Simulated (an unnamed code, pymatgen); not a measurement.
## CdCu₂Si₂: calculated diffraction lines

```cif
data_sample
_cell_length_a 3.89277
_cell_length_b 3.89277
_cell_length_c 10.07230
_cell_angle_alpha 90.0000
_cell_angle_beta 90.0000
_cell_angle_gamma 90.0000
_space_group_name_H-M_alt 'I4/mmm'
_space_group_IT_number 139
loop_
_space_group_symop_operation_xyz
  'x,y,z'
  '-x,-y,-z'
  '-y,x,z'
  'y,-x,-z'
  '-x,-y,z'
  'x,y,-z'
  'y,-x,z'
  '-y,x,-z'
  'x,-y,-z'
  '-x,y,z'
  '-y,-x,-z'
  'y,x,z'
  '-x,y,-z'
  'x,-y,z'
  'y,x,-z'
  '-y,-x,z'
  'x+1/2,y+1/2,z+1/2'
  '-x+1/2,-y+1/2,-z+1/2'
  '-y+1/2,x+1/2,z+1/2'
  'y+1/2,-x+1/2,-z+1/2'
  '-x+1/2,-y+1/2,z+1/2'
  'x+1/2,y+1/2,-z+1/2'
  'y+1/2,-x+1/2,z+1/2'
  '-y+1/2,x+1/2,-z+1/2'
  'x+1/2,-y+1/2,-z+1/2'
  '-x+1/2,y+1/2,z+1/2'
  '-y+1/2,-x+1/2,-z+1/2'
  'y+1/2,x+1/2,z+1/2'
  '-x+1/2,y+1/2,-z+1/2'
  'x+1/2,-y+1/2,z+1/2'
  'y+1/2,x+1/2,-z+1/2'
  '-y+1/2,-x+1/2,z+1/2'
loop_
_atom_site_label
_atom_site_type_symbol
_atom_site_fract_x
_atom_site_fract_y
_atom_site_fract_z
_atom_site_occupancy
  Cd1 Cd 0.000000 0.000000 0.000000 1
  Cu1 Cu 0.500000 0.000000 0.250000 1
  Si1 Si 0.500000 0.500000 0.11468 1
```

A made-up structure: cell and coordinates come from a PBEsol relaxation of a made-up starting structure.

Give the powder pattern for Cu Kα (mean) X-rays, λ = 1.54184 Å, 2θ from 5° to 75° (lines of intensity 0.1 or more; isotropic B of 1.4 Å² (Cd), 1.36 Å² (Cu) and 1.67 Å² (Si)).

| 2θ (°) | d (Å) | I | hkl |
| --- | --- | --- | --- |
| 17.611 | 5.0362 | 0.7 | 002 |
| 24.516 | 3.6310 | 23.2 | 101 |
| 32.529 | 2.7526 | 1.2 | 110 |
| 35.302 | 2.5424 | 36.9 | 103 |
| 35.655 | 2.5181 | 16.6 | 004 |
| 37.226 | 2.4154 | 100.0 | 112 |
| 46.666 | 1.9464 | 33.7 | 200 |
| 49.030 | 1.8579 | 3.5 | 114 |
| 50.254 | 1.8155 | 0.1 | 202 |
| 51.049 | 1.7891 | 14.0 | 105 |
| 53.410 | 1.7155 | 4.7 | 211 |
| 54.675 | 1.6787 | 0.2 | 006 |
| 59.844 | 1.5455 | 12.4 | 213 |
| 60.080 | 1.5400 | 11.3 | 204 |
| 65.081 | 1.4332 | 11.3 | 116 |
| 68.131 | 1.3763 | 8.4 | 220 |
| 69.668 | 1.3497 | 1.6 | 107 |
| 71.645 | 1.3172 | 8.1 | 215 |
| 73.600 | 1.2870 | 0.7 | 301 |
| 74.665 | 1.2712 | 0.2 | 206 |

The strongest lines are 112 at 37.23°, 103 at 35.30° and 200 at 46.67°. These are simulated lines (pymatgen; kinematic powder X-ray diffraction, neutral independent atoms without anomalous dispersion, Lorentz-polarisation factor of an unpolarised beam without monochromator).

Intensity goes as |F|² × multiplicity × Lorentz-polarisation factor, with F = Σ f exp(−B s²) × Σ exp 2πi(hx + ky + lz) over the elements, s = sin θ/λ (f in electrons):

| hkl | s (Å⁻¹) | Cd: f·T × phase sum | Cu: f·T × phase sum | Si: f·T × phase sum | abs F | m | LP | I |
| --- | --- | --- | --- | --- | --- | --- | --- | --- |
| 112 | 0.207 | 36.29 × (2.00) | 21.97 × (4.00) | 8.89 × (0.52) | 165.1 | 8 | 16.9 | 100.0 |
| 202 | 0.275 | 31.07 × (2.00) | 18.69 × (-4.00) | 7.49 × (0.52) | 8.8 | 8 | 8.6 | 0.1 |
| 103 | 0.197 | 37.09 × (2.00) | 22.47 × (0.00) | 9.14 × (2.23) | 94.5 | 8 | 19.0 | 36.8 |

For 112, |F| is 84 % of what all atoms in phase would give; for 202 it is 5 %.

Q: Which lines appear with Cu Kα1 X-rays, λ = 1.54056 Å between 10° and 80°, and how strong are they (lines of intensity 1 or more; isotropic B of 0.9 Å² (Cd), 1.08 Å² (Cu) and 0.98 Å² (Si))?

```tsv
2θ (°)	d (Å)	I	hkl
24.495	3.6310	22.8	101
32.501	2.7526	1.3	110
35.272	2.5424	37.2	103
35.625	2.5181	16.4	004
37.194	2.4154	100.0	112
46.625	1.9464	34.6	200
48.987	1.8579	3.5	114
51.004	1.7891	14.8	105
53.362	1.7155	4.9	211
59.789	1.5455	13.4	213
60.025	1.5400	11.6	204
65.020	1.4332	11.9	116
68.066	1.3763	9.2	220
69.602	1.3497	1.7	107
71.577	1.3172	9.2	215
75.440	1.2590	3.0	008
79.050	1.2103	2.6	303
79.258	1.2077	4.2	224
```

The strongest lines are 112 at 37.19°, 103 at 35.27° and 200 at 46.62°. These are simulated lines (pymatgen; kinematic powder X-ray diffraction, neutral independent atoms without anomalous dispersion, Lorentz-polarisation factor of an unpolarised beam without monochromator).

Intensity goes as |F|² × multiplicity × Lorentz-polarisation factor, with F = Σ f exp(−B s²) × Σ exp 2πi(hx + ky + lz) over the elements, s = sin θ/λ (f in electrons):

| hkl | s (Å⁻¹) | Cd: f·T × phase sum | Cu: f·T × phase sum | Si: f·T × phase sum | abs F | m | LP | I |
| --- | --- | --- | --- | --- | --- | --- | --- | --- |
| 112 | 0.207 | 37.08 × (2.00) | 22.24 × (4.00) | 9.16 × (0.52) | 167.9 | 8 | 17.0 | 100.0 |
| 211 | 0.291 | 31.18 × (2.00) | 18.37 × (0.00) | 7.64 × (-3.01) | 39.4 | 16 | 7.5 | 4.9 |
| 213 | 0.324 | 29.10 × (2.00) | 16.97 × (0.00) | 7.17 × (2.23) | 74.2 | 16 | 5.8 | 13.4 |

For 112, |F| is 84 % of what all atoms in phase would give; for 211 it is 24 %.

Wall times of the underlying runs (CdCu2Si2), all on 4 threads of Arm Neoverse V1, shared host:

| program | run | level | atoms | k-mesh | cutoff | runs | wall time |
| --- | --- | --- | --- | --- | --- | --- | --- |
| pymatgen | X-ray powder pattern | – | – | – | – | 2 | 1.5 to 1.6 s each |
| unnamed code | cell relaxation | PBEsol, spin-polarised | 5 | 9×9×9 | 420 eV | 1 | 58 s |

[Logs are printed without paths, hosts, clocks, repeated set-up lines and the standing remarks that a program may print on its own settings, such as how far it seeks lower states.]

[A formula made up here can match a known compound.]
